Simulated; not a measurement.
# One crystal, many levels of theory: Ti2CO2/Ti2CO2 (MXene multilayer), part 2 of 2

Aim: the gap of Ti2CO2/Ti2CO2 (MXene multilayer) at several levels of theory on one structure, with the time that each takes.

Density functionals, hybrids and G0W0, plane waves, PAW. Known limits of the many-body steps: not at the basis limit; coarse mesh for a sheet.

So far. Step 3 (PBE+SOC on the 9×9×1 mesh): The gap stands −0.01 eV against PBE. Step 4 (HSE06 on the 9×9×1 mesh): The gap stands +0.71 eV against PBE.

In doubt: masses and optical values from hybrid runs of this build are listed as unsure (step 6), which bears on the screening that GW takes from such a start.

## (5) G0W0@PBE, 9×9×1 mesh, 477 empty bands, screening to 70 eV, PAW set soft_1 files

Now the one-shot GW correction: screening in the RPA, then the self-energy of the levels asked for. This step takes PAW set soft_1 files.

This step: G0W0 on PBE, plane waves, PAW; PAW set soft_1.

Contents of input.yaml:

```yaml
crystal:
  lattice:
    - [3.0123399061, 0.0, 0.0]
    - [-1.506169953, 2.6087628835, 0.0]
    - [0.0, 0.0, 45.7]
  atoms:
    - { symbol: C, position: [0.0, 0.0, 0.4251044445] }
    - { symbol: Ti, position: [0.3333333333, 0.6666666667, 0.4535659011] }
    - { symbol: Ti, position: [0.6666666667, 0.3333333333, 0.3966586647] }
    - { symbol: O, position: [0.6666666667, 0.3333333333, 0.4733208238] }
    - { symbol: O, position: [0.3333333333, 0.6666666667, 0.3766776185] }
    - { symbol: C, position: [0.0, 0.0, 0.5748955555] }
    - { symbol: Ti, position: [0.3333333333, 0.6666666667, 0.6033413353] }
    - { symbol: Ti, position: [0.6666666667, 0.3333333333, 0.5464340989] }
    - { symbol: O, position: [0.6666666667, 0.3333333333, 0.6233223815] }
    - { symbol: O, position: [0.3333333333, 0.6666666667, 0.5266791762] }
  periodic: [true, true, false]
kpoints:
  mp_grid: { grid: [9, 9, 1] }
hamiltonian:
  xc: pbe
  pseudopotentials: { kind: paw, paw: { folder: soft_1 } }
scf:
  occupations: { method: fixed }
  convergence: { dr2_threshold: 1.0e-10 }
gw:
  n_empty_bands: 477
  ecut_chi: 70.0
  qp_bands: [v3, c3]
  qp_kpoints: band_edges
  screening: { model: contour_deformation }
```

Command:

```console
dft run input.yaml --threads 3 --pin off --max-ram 92160MiB --backend cuda --events-out ev --progress --plain --runs-dir out --devices 1 --max-vram 13GiB
```

Numbers of over 12 decimals in the logs are rounded to 6 here.

What it wrote:

```text
GPUs: using 1 of 1 available (devices: 1).
[...]
GPU FFT provider: cuFFT
GPU libraries: cuBLAS 13.8.2, cuFFT 12.4.0, cuSOLVER 12.3.4
Crystal: 10 atoms, lattice volume = 359.133 Å³
Basis set: ecut = 420 eV, 6801 PW (Γ)
Bands: 50, of which v1, the nominal top of the filled ones, is band 40 counted from 1 (39 counted from 0)
Symmetry: 12 space group operations
[...]
k-points: 12 of 81
[...]
8    42     -5.0853   -14.0960    -5.2821   -20.4982  0.6441    -4.0859    -3.9653  root ?
[...]
10    40     -8.2179   -21.7747     3.3154   -18.6063  0.6485    -8.0728    -8.0710  root
    10    41     -4.8374   -13.4924    -6.2507   -20.9367  0.6417    -3.7292    -3.6438  root
    10    42     -4.7740   -13.6649    -6.3003   -21.1684  0.6375    -3.6540    -3.5707  root
    10    43     -4.2307   -13.3825    -7.2055   -21.8426  0.6283    -3.0415    -2.9761  root
[key lines of the parts left out:]
SCF converged after 19 iterations
Free energy (F): -12780.786489 eV
Fermi energy:    -5.829173 eV
```

The job ended after 72 s (1 × NVIDIA H100 80GB HBM3 (shared by 6 runs) with 3 threads of AMD EPYC 7R13 (Zen 3), shared host; peak memory 2.6 GiB).

Numbers from this step:

```yaml
bands_summed: 517
plane_waves_in_the_screening_matrix: 459
g0w0_gap_on_the_mesh: 0.9990 eV
k_of_the_valence_top: 0, 0, 0
k_of_the_conduction_bottom: 0, 0.4444, 0
starting_gap_on_the_mesh: 0.2074 eV
least_direct_g0w0_gap_on_the_computed_points: 1.521 eV
```

The gap on the mesh goes from 0.21 eV to 1.00 eV, a correction of +0.79 eV. The program marks an edge row as in doubt. Between the two edge states, bare exchange in place of the xc potential would open the gap by 6.62 eV, and correlation takes back 5.83 eV.

## (6) G0W0@HSE06, 9×9×1 mesh, 221 empty bands, screening to 42 eV, PAW set soft_1 files

The same correction from a different start measures what one shot leaves open. Bands and cutoff are not those of the step before, so part of the change comes from them.

This step: G0W0 on HSE06, plane waves, PAW; PAW set soft_1.

Changes to input.yaml since step 5:

```diff
@@ -20,3 +20,3 @@
 hamiltonian:
-  xc: pbe
+  xc: hse06
   pseudopotentials: { kind: paw, paw: { folder: soft_1 } }
@@ -24,6 +24,5 @@
   occupations: { method: fixed }
-  convergence: { dr2_threshold: 1.0e-10 }
 gw:
-  n_empty_bands: 477
-  ecut_chi: 70.0
+  n_empty_bands: 221
+  ecut_chi: 42
   qp_bands: [v3, c3]
```

What it wrote:

```text
GPUs: using 1 of 1 available (devices: 1).
[...]
GPU FFT provider: cuFFT
GPU libraries: cuBLAS 13.8.2, cuFFT 12.4.0, cuSOLVER 12.3.4
Crystal: 10 atoms, lattice volume = 359.133 Å³
Basis set: ecut = 420 eV, 6801 PW (Γ)
Bands: 50, of which v1, the nominal top of the filled ones, is band 40 counted from 1 (39 counted from 0)
Symmetry: 12 space group operations
[...]
k-points: 12 of 81
[...]
1    38     -7.4186   -20.7475     2.6300   -18.7788  0.7525    -6.7666    -6.7574  root
     1    39     -7.0739   -18.8151     1.2385   -18.3013  0.7539    -6.3586    -6.3491  root
[...]
10    40     -9.2507   -21.5173     3.2011   -19.0240  0.7332    -8.5560    -8.5429  root
    10    41     -4.4725   -12.8257    -5.4961   -19.2858  0.7262    -3.4626    -3.5084  root
    10    42     -4.4011   -12.9893    -5.5351   -19.4994  0.7240    -3.3768    -3.4261  root
    10    43     -3.7374   -12.8510    -6.2381   -20.0623  0.7097    -2.7155    -2.7642  root
[key lines of the parts left out:]
Free energy (F): -12778.427168 eV
Fermi energy:    -6.382981 eV
```

It took 4.2 min on 1 × NVIDIA H100 80GB HBM3 (shared by 6 runs) with 3 threads; peak memory 3.1 GiB.

This step gave:

```
bands summed                                 : 261
plane waves in the screening matrix          : 247
G0W0 gap on the mesh                         : 1.085 eV
k of the valence top                         : 0, 0, 0
k of the conduction bottom                   : 0, 0.4444, 0
starting gap on the mesh                     : 0.9254 eV
least direct G0W0 gap on the computed points : 1.781 eV
```

Against the run with 9×9×1 mesh, 477 empty bands, screening to 70 eV, PAW set soft_1 files on PBE, the gap moves by +0.09 eV, while the start moved by +0.72 eV.

## (7) The ladder

Times are wall times on 1 × NVIDIA H100 80GB HBM3 (shared by 6 runs) with 3 threads of AMD EPYC 7R13 (Zen 3), shared host, good to a factor of about two. G0W0 rows are gaps on the mesh, lowered by the amount that the mesh misses the start's edges, a rough step that assumes the same correction there, and left as they are where G0W0 moved an edge. Each GW time includes its own self-consistent start, and the row with a band path holds that path's cost.

```csv
level,mesh,"empty bands, cutoff",gap (eV),least direct gap (eV),time
PBE,9×9×1,-,0.19,0.64,7.4 s
PBE+SOC,9×9×1,-,0.18,0.63,14 s
HSE06,9×9×1,-,0.90,1.47,51 s
G0W0@PBE,9×9×1,"477, 70 eV",0.98,-,72 s
G0W0@HSE06,9×9×1,"221, 42 eV",1.06,-,4.2 min
```

## (8) Outcome

- PBE: 0.19 eV
- PBE+SOC: 0.18 eV
- HSE06: 0.90 eV
- G0W0@PBE: 0.98 eV (517 bands)
- G0W0@HSE06: 1.06 eV (261 bands)
- how G0W0 is read: gap on the mesh, lowered by the amount that the mesh misses the start's edges, a rough step that assumes the same correction there
- known limits: not at the basis limit; coarse mesh for a sheet

**Reading.** The lowest rung within 0.25 eV of G0W0@PBE is HSE06 (0.90 eV). Of the functionals, HSE06 lies nearest G0W0@PBE (−0.08 eV). The G0W0 values span 0.08 eV over their starting points, which themselves span 0.71 eV; the highest and lowest are at different counts of bands, so the spread is not like for like. Spin-orbit coupling changes the PBE gap by −0.009 eV; only rows marked SOC hold it. The G0W0 rows differ in bands and cutoff, so their differences hold a basis part of either sign. Bands and cutoff are finite, so the gap is not at the basis limit. The miss can reach some tenths of an eV and take either sign; the mesh is an error of its own. The mesh in the plane is coarse for a sheet; gap and any exciton binding can still move on denser ones. The program marks a band-edge row as in doubt, so the gap is less sure than its digits.

[Paths, hosts, dates, memory and timing lines, banners, echoed tables and standing remarks are left out of the program output.]

[Logs are printed without paths, hosts, clocks, repeated set-up lines and the standing remarks that a program may print on its own settings, such as how far it seeks lower states.]

[Runs of the session that timed out or met a known fault of the program may be left out.]

[Cells called generated may have been cut or substituted from an entry of the Crystallography Open Database or the Materials Project.]

[Hosts, paths, dates, database ids (printed as entryN), source tags and the programs' standing remarks are cut or masked in the printed files.]
